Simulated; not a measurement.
# Mo (Im-3m): ballistic conductance, part 2 of 3

Is Mo (Im-3m) a good ballistic conductor?

unnamed code; plane-wave DFT, PBE, PAW files; ballistic transport by layer matching (Landauer), zero bias.

So far, lead conductance per cell (G₀): step 3 (current along the normal of (100)) 1.62.

### 4. Current along the normal of (110)

The cell is set up so that its first two vectors span the (110) plane. A perfect crystal passes every channel, so the count of right-moving states at the Fermi level is the result.

This run holds the same structure in another cell (a 3.147 → 2.725 Å, b 3.147 → 2.725 Å, c 3.147 → 4.451 Å, γ 90.0 → 109.5°).

Input file input.yaml:

```yaml
crystal:
  lattice:
    - [2.7253819457, 0.0, 0.0]
    - [-0.9084606486, 2.5695147402, 0.0]
    - [0.0, 0.0, 4.4505300808]
  atoms:
    - { symbol: Mo, position: [0.0, 0.0, 0.0] }
    - { symbol: Mo, position: [0.5, 0.5, 0.5] }
hamiltonian:
  xc: pbe
scf:
  occupations: { method: fermi_dirac, width: 0.1 }
kpoints:
  mp_grid: { grid: [15, 15, 9] }
output:
  transmission:
    leads: [[0, 0]]
    kmesh: [32, 32]
    e_range: [-0.27, 0.27]
    de: 0.036
```

Started as:

```console
dft run input.yaml --threads 8 --pin off --max-ram 14336MiB --backend cpu --events-out ev --progress --plain --runs-dir out
```

Numbers of over 12 decimals in the logs are rounded to 6 here.

The log of the run:

```text
[...]
Crystal: 2 atoms, lattice volume = 31.167 Å³
Basis set: ecut = 420 eV, 633 PW (Γ)
Bands: 18, of which v1, the nominal top of the filled ones, is band 14 counted from 1 (13 counted from 0)
Symmetry: 16 space group operations
[...]
k-points: 320 of 2025
[...]
SCF iter   1: F=—  HF=-9912.058757 eV  |F-HF|=—  |Δ(HF+E_count)|=         —  Δρ=2.67e-3  dr2=1.13e-3  ethr=1.77e-3  ⟨swp⟩=5.1  Hψ=25645  notcnv=0
[...]
SCF iter   6: F=-9912.058607 eV  HF=-9912.058607 eV  |F-HF|=3.38e-8  |Δ(HF+E_count)|=   1.48e-7  Δρ=1.50e-5  dr2=3.95e-8  ethr=3.57e-10  ⟨swp⟩=2.0  Hψ=11547  notcnv=0
SCF 1 converged in 6 iterations: F = -9912.058607 eV  dr2 = 3.95e-8
[...]
transmission: 224 of 2184 steps passed
transmission: 440 of 2184 steps passed
[...]
transmission: 2184 of 2184 steps passed
SCF converged after 6 iterations
Free energy (F): -9912.058607 eV
[...]
Internal energy: -9912.016384 eV  (E = F + TS)
E sigma→0 (E₀):  -9912.037496 eV
Entropy (-TS):   -0.042223 eV (-21.112 meV/atom)
Fermi energy:    21.165690 eV
[...]
--- Band table (eV; the first three rows and the last of 320) ---
  k-point 0: bands = [... 10 lower, 17.7697, 19.8103, 19.8121, 19.8147, 22.8115, 22.8465, 22.8470, 22.8792]
  k-point 1: bands = [... 10 lower, 17.8199, 19.7369, 19.7998, 19.9393, 22.3096, 22.7307, 22.8484, 22.9856]
  k-point 2: bands = [... 10 lower, 17.9675, 19.5207, 19.7452, 20.3207, 21.4318, 22.4745, 22.8596, 22.8717]
  k-point 319: bands = [... 10 lower, 17.4193, 18.2909, 19.8910, 20.9840, 21.3609, 21.7763, 25.3493, 25.4874]
--- Transmission ---
  basis      : 63 plane waves across, 8 finite elements along
  points     : 273, standing for a mesh of 32 x 32
[...]
crystal 0  : Mo2, at the sites [0, 0], period 4.4505 Å: whole cells are its period
[...]
filled         : 42.9 meV under the level at which it is neutral
    channels       : 1.085938e0 a spin
[...]
slowest decay  : 0.0333 /Å at (0.3125, 0.2812)
```

Wall time 80 s (8 threads of Arm Neoverse N1, shared host); peak memory 0.41 GiB; 6.2 min of CPU time.

This step gave:

```
free energy                                : -9912.0586 eV
energy at zero smearing                    : -9912.0375 eV
Fermi energy                               : 21.17 eV
cell area                                  : 7.003 Å²
ballistic conductance of the lead          : 1.20e15 S/m²
estimated errors of the lead's conductance : 0, 5.6, 0.4 % (band edges, k-mesh, distance from neutral)
lead conductance per cell                  : 1.088 G₀
```

Per spin. The open channels, zone mean, lead by energy, zero at the Fermi level:

```
energy (eV)  open channels, zone mean, lead
     -0.270                            1.00
     -0.234                            1.01
     -0.198                            1.02
     -0.162                            1.08
     -0.126                            1.08
     -0.090                            1.07
     -0.054                            1.08
     -0.018                            1.09
      0.018                            1.09
      0.054                            1.11
      0.090                            1.09
      0.126                            1.10
      0.162                            1.14
      0.198                            1.20
      0.234                            1.26
      0.270                            1.36
```

Open channels over k1 and k2. At -0.0180 eV from the Fermi level (the log's summary may quote the solved energy on the other side of it).

Ten even steps from '_' (0.00) to '@' (3.56), each cell a mean:
```
++++++++++::::::__________--++++++++++++++________::::::++++++++
++++++++++::::::____________::++++++++++++________::::::--++++++
==========::====....____________========..________::::::::::====
::::::::::++%%%%++++--________________..::::::::..::::::::::::::
::::::::::####@@++++++==..____________::::::::::::::::::::::::::
__________++++++++++++++++::__________::::::::::::::::..________
__________..==++++++@@######::::::::::==++++++::::::::::________
______________--++++%%%%%%%%::::====::::==++++::::::::::__::::::
====____________..++%%%%%%======++++====::--++::::::::__==++++++
++++++::____________::::::++++++++++++++--::::__________++++++++
++++++++--__________::::==++++++++++++++++::::__________++++++++
++++++++++__________::::==++++++++++++++::::::____________--++++
++++++++++__........==::::++++++++++++--******--____________::++
__======__::::::::::++++--::::====::::%%%%%%%%++++..____________
__________::::::::::++++++==::::::::::%%%%%%@@++++++--__________
__________::::::::::--------__________==++++**++++++++==________
............::::::::::::::::____________::++++++++%%####........
::::::::::::::::::::::::::::______________..==++++%%%%##::::::::
======::::::::::__........::::::::____________----++++::========
++++++==::::::::________==++++++++==______________::::::++++++++
++++++++++::::::________++++++++++++++::__________::::::++++++++
++++++++++::::::________..++++++++++++++__________::::::++++++++
```
Columns: k1 (b1) from -0.5 to 0.469; rows upwards: k2 (b2) from -0.5 to 0.469.

K parallel (0, 0); listed up to 1.5 Å⁻¹. Im kz of the slowest decaying states against energy, zero at the Fermi level:

```
energy (eV)  decay 1 (Å⁻¹)  decay 2 (Å⁻¹)  decay 3 (Å⁻¹)
     -0.270          0.428          0.513           1.03
     -0.234          0.425          0.519           1.02
     -0.198          0.423          0.526           1.02
     -0.162          0.421          0.532           1.01
     -0.126          0.418          0.538           1.01
     -0.090          0.415          0.544           1.00
     -0.054          0.412          0.550          0.995
     -0.018          0.408          0.555          0.989
      0.018          0.405          0.561          0.983
      0.054          0.401          0.566          0.977
      0.090          0.397          0.571          0.971
      0.126          0.392          0.576          0.964
      0.162          0.388          0.581          0.958
      0.198          0.383          0.586          0.951
      0.234          0.378          0.591          0.945
      0.270          0.372          0.595          0.938
```

The ballistic conductance of the lead is 1.2e15 S/m², 4.8 % under the 1.3e15 S/m² of the last finished run, within the error estimates, leads' steps apart, of 4.6 and 5.6 %.

### 5. Current along the normal of (111)

The cell is set up so that its first two vectors span the (111) plane. A perfect crystal passes every channel, so the count of right-moving states at the Fermi level is the result.

System of this step: Mo. Symmetry: Im-3m, No. 229, cubic system. Conventional cell: a = 3.147 Å, b = 3.147 Å, c = 3.147 Å, α = 90.00°, β = 90.00°, γ = 90.00°. Nearest to Mo lie 8 Mo at 2.73 Å. built on the (1 1 1) plane.

Input file input.yaml:

```yaml
crystal:
  lattice:
    - [4.4505300808, 0.0, 0.0]
    - [-2.2252650404, 3.8542721103, 0.0]
    - [0.0, 0.0, 2.7253819457]
  atoms:
    - { symbol: Mo, position: [0.0, 0.0, 0.0] }
    - { symbol: Mo, position: [0.3333333333, 0.6666666667, 0.3333333333] }
    - { symbol: Mo, position: [0.6666666667, 0.3333333333, 0.6666666667] }
hamiltonian:
  xc: pbe
scf:
  occupations: { method: fermi_dirac, width: 0.1 }
kpoints:
  mp_grid: { grid: [10, 10, 14] }
output:
  transmission:
    leads: [[0, 0]]
    kmesh: [22, 22]
    e_range: [-0.27, 0.27]
    de: 0.036
```

The log of the run:

```text
[...]
Crystal: 3 atoms, lattice volume = 46.750 Å³
Basis set: ecut = 420 eV, 939 PW (Γ)
Bands: 26, of which v1, the nominal top of the filled ones, is band 21 counted from 1 (20 counted from 0)
Symmetry: 36 space group operations
[...]
k-points: 160 of 1400
[...]
SCF iter   1: F=—  HF=-14868.084010 eV  |F-HF|=—  |Δ(HF+E_count)|=         —  Δρ=3.01e-3  dr2=2.04e-3  ethr=1.77e-3  ⟨swp⟩=5.0  Hψ=16481  notcnv=0
[...]
SCF iter   6: F=-14868.084224 eV  HF=-14868.084224 eV  |F-HF|=1.77e-9  |Δ(HF+E_count)|=   1.23e-8  Δρ=3.21e-6  dr2=2.25e-9  ethr=1.54e-10  ⟨swp⟩=1.0  Hψ=12234  notcnv=0
SCF 1 converged in 6 iterations: F = -14868.084224 eV  dr2 = 2.25e-9
[...]
transmission: 24 of 208 steps passed
transmission: 44 of 208 steps passed
[...]
transmission: 208 of 208 steps passed
SCF converged after 6 iterations
Free energy (F): -14868.084224 eV
[...]
Internal energy: -14868.015117 eV  (E = F + TS)
E sigma→0 (E₀):  -14868.049671 eV
Entropy (-TS):   -0.069107 eV (-23.036 meV/atom)
Fermi energy:    21.209269 eV
[...]
--- Band table (eV; the first three rows and the last of 160) ---
  k-point 0: bands = [... 17 lower, 18.8505, 18.8505, 19.8092, 19.8127, 19.8127, 22.8462, 22.8462, 23.3315, ... 1 higher]
  k-point 1: bands = [... 17 lower, 18.9852, 18.9852, 19.7494, 19.7494, 19.9774, 22.7848, 22.7848, 23.3507, ... 1 higher]
  k-point 2: bands = [... 17 lower, 18.9002, 18.9002, 19.5520, 19.5520, 20.4857, 22.6666, 22.6666, 23.5313, ... 1 higher]
  k-point 159: bands = [... 17 lower, 18.7333, 19.4937, 19.6733, 19.6733, 21.3579, 21.7094, 21.7094, 25.5781, ... 1 higher]
--- Transmission ---
  basis      : 151 plane waves across, 4 finite elements along
  points     : 52, standing for a mesh of 22 x 22
[...]
crystal 0  : Mo3, at the sites [0, 0], period 2.7254 Å: whole cells are its period
[...]
filled         : 5.7 meV over the level at which it is neutral
    channels       : 2.842975e0 a spin
[...]
slowest decay  : 0.0907 /Å at (0.2273, 0.2273)
```

Wall time 2.2 min (8 threads); peak memory 0.63 GiB.

Numbers from this step:

| Item | Value |
| --- | --- |
| free energy | -14868.0842 eV |
| energy at zero smearing | -14868.0497 eV |
| Fermi energy | 21.21 eV |
| cell area | 17.15 Å² |
| ballistic conductance of the lead | 1.29e15 S/m² |
| estimated errors of the lead's conductance | 0, 3.5, 0.2 % (band edges, k-mesh, distance from neutral) |
| lead conductance per cell | 2.848 G₀ |

Per spin. Table of open channels, zone mean, lead by energy, zero at the Fermi level:

```
energy (eV)  open channels, zone mean, lead
     -0.270                            2.62
     -0.234                            2.58
     -0.198                            2.61
     -0.162                            2.66
     -0.126                            2.67
     -0.090                            2.77
     -0.054                            2.76
     -0.018                            2.87
      0.018                            2.84
      0.054                            2.82
      0.090                            2.86
      0.126                            2.97
      0.162                            3.12
      0.198                            3.33
      0.234                            3.45
      0.270                            3.48
```

Open channels over k1 and k2. At -0.0180 eV from the Fermi level (the log's summary may quote the solved energy on the other side of it).

Ten even steps from '0' (0.00) to '9' (6.00):
```
6666610166666665303566
6688653356886665500556
6689885358898665500055
3668885335888663300003
1158855333558851100000
1035555333355553013553
3133333333333333313555
6655333333333333556666
6668533333333333586666
6688853333333333588866
6689855333333333558986
6668885333333333358886
6666685333333333335866
6666655333333333333556
3555313333333333333331
1355310355553333555530
1000001158855333558851
3300003366888533588866
6550005566898853588986
6655005566688653356886
6665303566666661016666
6666311366666663113666
```
Columns: k1 (b1) from -0.5 to 0.455; rows upwards: k2 (b2) from -0.5 to 0.455.

K parallel (0, 0); listed up to 1.5 Å⁻¹. The Im kz of the slowest decaying states by energy, zero at the Fermi level:

```
energy (eV)  decay 1 (Å⁻¹)  decay 2 (Å⁻¹)  decay 3 (Å⁻¹)  decay 4 (Å⁻¹)
     -0.270          0.416          0.523          0.578           1.15
     -0.234          0.419          0.524          0.576           1.15
     -0.198          0.422          0.526          0.573           1.14
     -0.162          0.424          0.527          0.571           1.14
     -0.126          0.427          0.528          0.568           1.13
     -0.090          0.429          0.529          0.566           1.13
     -0.054          0.431          0.529          0.563           1.12
     -0.018          0.434          0.530          0.560           1.12
      0.018          0.436          0.530          0.556           1.12
      0.054          0.438          0.530          0.553           1.11
      0.090          0.441          0.530          0.549           1.11
      0.126          0.443          0.530          0.545           1.10
      0.162          0.445          0.530          0.541           1.10
      0.198          0.447          0.529          0.537           1.10
      0.234          0.449          0.529          0.533           1.09
      0.270          0.451          0.528          0.528           1.09
```

The ballistic conductance of the lead is 1.3e15 S/m², 6.8 % over the 1.2e15 S/m² of the last finished run, no more than the error estimates, leads' steps apart, of 5.6 and 3.5 % together.

### 6. Current along the normal of (211)

The cell is set up so that its first two vectors span the (211) plane. A perfect crystal passes every channel, so the count of right-moving states at the Fermi level is the result.

System of this step: Mo. The structure is cubic, space group Im-3m (No. 229). Conventional cell: a = 3.147 Å, b = 3.147 Å, c = 3.147 Å, α = 90.00°, β = 90.00°, γ = 90.00°. Mo has 8 Mo at 2.73 Å nearest. built on the (2 1 1) plane.

Input file input.yaml:

```yaml
crystal:
  lattice:
    - [2.7253819457, 0.0, 0.0]
    - [0.0, 4.4505300808, 0.0]
    - [0.0, 0.0, 7.7085442205]
  atoms:
    - { symbol: Mo, position: [0.0, 0.0, 0.0] }
    - { symbol: Mo, position: [0.3333333333, 0.5, 0.1666666667] }
    - { symbol: Mo, position: [0.6666666667, 0.0, 0.3333333333] }
    - { symbol: Mo, position: [0.0, 0.5, 0.5] }
    - { symbol: Mo, position: [0.3333333333, 0.0, 0.6666666667] }
    - { symbol: Mo, position: [0.6666666667, 0.5, 0.8333333333] }
hamiltonian:
  xc: pbe
scf:
  occupations: { method: fermi_dirac, width: 0.1 }
kpoints:
  mp_grid: { grid: [14, 9, 5] }
output:
  transmission:
    leads: [[0, 0]]
    kmesh: [30, 18]
    e_range: [-0.27, 0.27]
    de: 0.036
```

The log of the run:

```text
[...]
Crystal: 6 atoms, lattice volume = 93.500 Å³
Basis set: ecut = 420 eV, 1871 PW (Γ)
Bands: 51, of which v1, the nominal top of the filled ones, is band 42 counted from 1 (41 counted from 0)
Symmetry: 24 space group operations
[...]
k-points: 180 of 630
[...]
SCF iter   1: F=—  HF=-29736.171056 eV  |F-HF|=—  |Δ(HF+E_count)|=         —  Δρ=3.06e-3  dr2=4.30e-3  ethr=1.77e-3  ⟨swp⟩=4.4  Hψ=30055  notcnv=0
[...]
SCF iter   6: F=-29736.171748 eV  HF=-29736.171748 eV  |F-HF|=9.82e-11  |Δ(HF+E_count)|=   5.03e-9  Δρ=9.85e-7  dr2=3.17e-10  ethr=1.75e-11  ⟨swp⟩=1.0  Hψ=26500  notcnv=0
the search or the solves at the SCF's close seem to have found levels that the self-consistency loop had missed (the run counts 1). By its estimate they hold 1.88e-12 electrons. The energies and the density leave them out; if the run goes on with those levels, later outputs use occupations computed again with them
SCF 1 converged in 6 iterations: F = -29736.171748 eV  dr2 = 3.17e-10
[...]
transmission: 256 of 2560 steps passed
transmission: 512 of 2560 steps passed
[...]
transmission: 2560 of 2560 steps passed
SCF converged after 6 iterations
Free energy (F): -29736.171748 eV
[...]
Internal energy: -29736.040174 eV  (E = F + TS)
E sigma→0 (E₀):  -29736.105961 eV
Entropy (-TS):   -0.131574 eV (-21.929 meV/atom)
Fermi energy:    21.194622 eV
[...]
--- Band table (eV; the first three rows and the last of 180) ---
  k-point 0: bands = [... 38 lower, 18.9128, 19.8073, 19.8123, 19.8136, 21.9740, 21.9740, 22.8136, 22.8455, ... 5 higher]
  k-point 1: bands = [... 38 lower, 19.4461, 19.7412, 19.7763, 19.9577, 21.9664, 22.1083, 22.1140, 22.1340, ... 5 higher]
  k-point 2: bands = [... 38 lower, 19.5521, 19.6506, 20.2141, 20.3954, 21.1239, 21.1242, 22.1237, 22.3489, ... 5 higher]
  k-point 179: bands = [... 38 lower, 19.4635, 19.8820, 22.1444, 22.1575, 22.2218, 22.2378, 22.5088, 22.6514, ... 5 higher]
--- Transmission ---
  basis      : 107 plane waves across, 16 finite elements along
  points     : 160, standing for a mesh of 30 x 18
[...]
crystal 0  : Mo6, at the sites [0, 0], period 7.7085 Å: whole cells are its period
[...]
filled         : 3.5 meV under the level at which it is neutral
    channels       : 1.944444e0 a spin
[...]
```

It took 12 min on 8 threads; peak memory 0.85 GiB; 28 min of CPU time.

Numbers from this step:

```
free energy                                : -29736.1717 eV
energy at zero smearing                    : -29736.1060 eV
Fermi energy                               : 21.19 eV
cell area                                  : 12.13 Å²
ballistic conductance of the lead          : 1.24e15 S/m²
estimated errors of the lead's conductance : 0, 4.9, 0.1 % (band edges, k-mesh, distance from neutral)
lead conductance per cell                  : 1.947 G₀
```

Per spin. Open channels, zone mean, lead against energy, zero at the Fermi level:

```
energy (eV)  open channels, zone mean, lead
     -0.270                            1.89
     -0.234                            1.89
     -0.198                            1.88
     -0.162                            1.87
     -0.126                            1.85
     -0.090                            1.84
     -0.054                            1.91
     -0.018                            1.94
      0.018                            1.94
      0.054                            1.99
      0.090                            2.04
      0.126                            2.06
      0.162                            2.09
      0.198                            2.26
      0.234                            2.39
      0.270                             2.4
```

Open channels over k1 and k2. At -0.0180 eV from the Fermi level (the log's summary may quote the solved energy on the other side of it).

Values, 12 rows by 16 columns, each cell a mean:
```
2.33 2.33 2.76 2.18 2.00 2.22 2.84 2.00 2.00 2.53 2.47 2.07 2.07 2.29 2.73 2.33
3.00 3.00 2.13 2.00 1.96 2.44 2.49 2.36 2.67 2.31 2.38 2.42 1.71 2.11 2.60 3.00
2.33 1.44 1.00 1.36 1.44 2.07 1.31 1.84 2.36 1.42 1.69 2.00 1.22 1.22 1.04 2.02
1.00 1.00 1.00 1.36 1.44 2.07 1.31 1.84 2.00 1.42 1.69 2.00 1.22 1.22 1.00 1.00
2.00 2.00 1.64 1.73 1.20 2.00 2.53 2.00 2.00 2.40 2.13 1.73 1.20 1.91 1.73 2.00
2.00 2.00 2.36 1.73 1.20 2.00 2.53 2.00 2.00 2.40 2.13 1.73 1.20 2.09 2.27 2.00
2.00 2.00 1.82 1.73 1.20 2.00 2.53 2.00 2.00 2.40 2.13 1.73 1.20 1.96 1.87 2.00
1.33 1.33 1.16 1.60 1.20 2.00 1.82 2.00 2.00 1.87 1.96 1.73 1.20 1.51 1.20 1.33
1.67 1.22 1.00 1.18 1.69 2.13 1.16 1.69 2.18 1.24 1.51 2.27 1.24 1.11 1.02 1.51
3.00 2.56 1.40 1.67 1.69 2.22 2.18 2.36 2.84 2.18 2.04 2.27 1.38 1.69 1.82 2.84
2.67 2.67 2.98 2.36 2.00 2.44 2.62 2.00 2.00 2.27 2.67 2.13 2.13 2.44 3.07 2.67
2.00 2.00 2.18 2.00 2.00 2.00 3.07 2.00 2.00 2.80 2.27 2.00 2.00 2.04 2.13 2.00
```
Columns: k1 (b1) from -0.5 to 0.467; rows upwards: k2 (b2) from -0.5 to 0.444.

K parallel (0, 0); listed up to 1.5 Å⁻¹. Im kz of the slowest decaying states against energy, zero at the Fermi level:

```
energy (eV)  decay 1 (Å⁻¹)  decay 2 (Å⁻¹)  decay 3 (Å⁻¹)  decay 4 (Å⁻¹)
     -0.270          0.382          0.471          0.533          0.616
     -0.234          0.385          0.469          0.525          0.615
     -0.198          0.388          0.467          0.517          0.614
     -0.162          0.390          0.464          0.509          0.613
     -0.126          0.393          0.462          0.500          0.611
     -0.090          0.396          0.459          0.492          0.610
     -0.054          0.398          0.456          0.483          0.608
     -0.018          0.401          0.453          0.474          0.607
      0.018          0.403          0.450          0.464          0.605
      0.054          0.406          0.447          0.454          0.603
      0.090          0.408          0.444          0.444          0.601
      0.126          0.410          0.433          0.441          0.599
      0.162          0.412          0.422          0.438          0.596
      0.198          0.411          0.414          0.434          0.594
      0.234          0.399          0.416          0.431          0.591
      0.270          0.386          0.418          0.427          0.589
```

The ballistic conductance of the lead is 1.2e15 S/m², 3.3 % under the 1.3e15 S/m² of the last finished run, within the error estimates, leads' steps apart, of 3.5 and 4.9 %.

(Part 2 of 3 ends here.)

[Logs are printed without paths, hosts, clocks, repeated set-up lines and the standing remarks that a program may print on its own settings, such as how far it seeks lower states.]

[Hosts, paths, dates, database ids (printed as entryN), source tags and the programs' standing remarks are cut or masked in the printed files.]
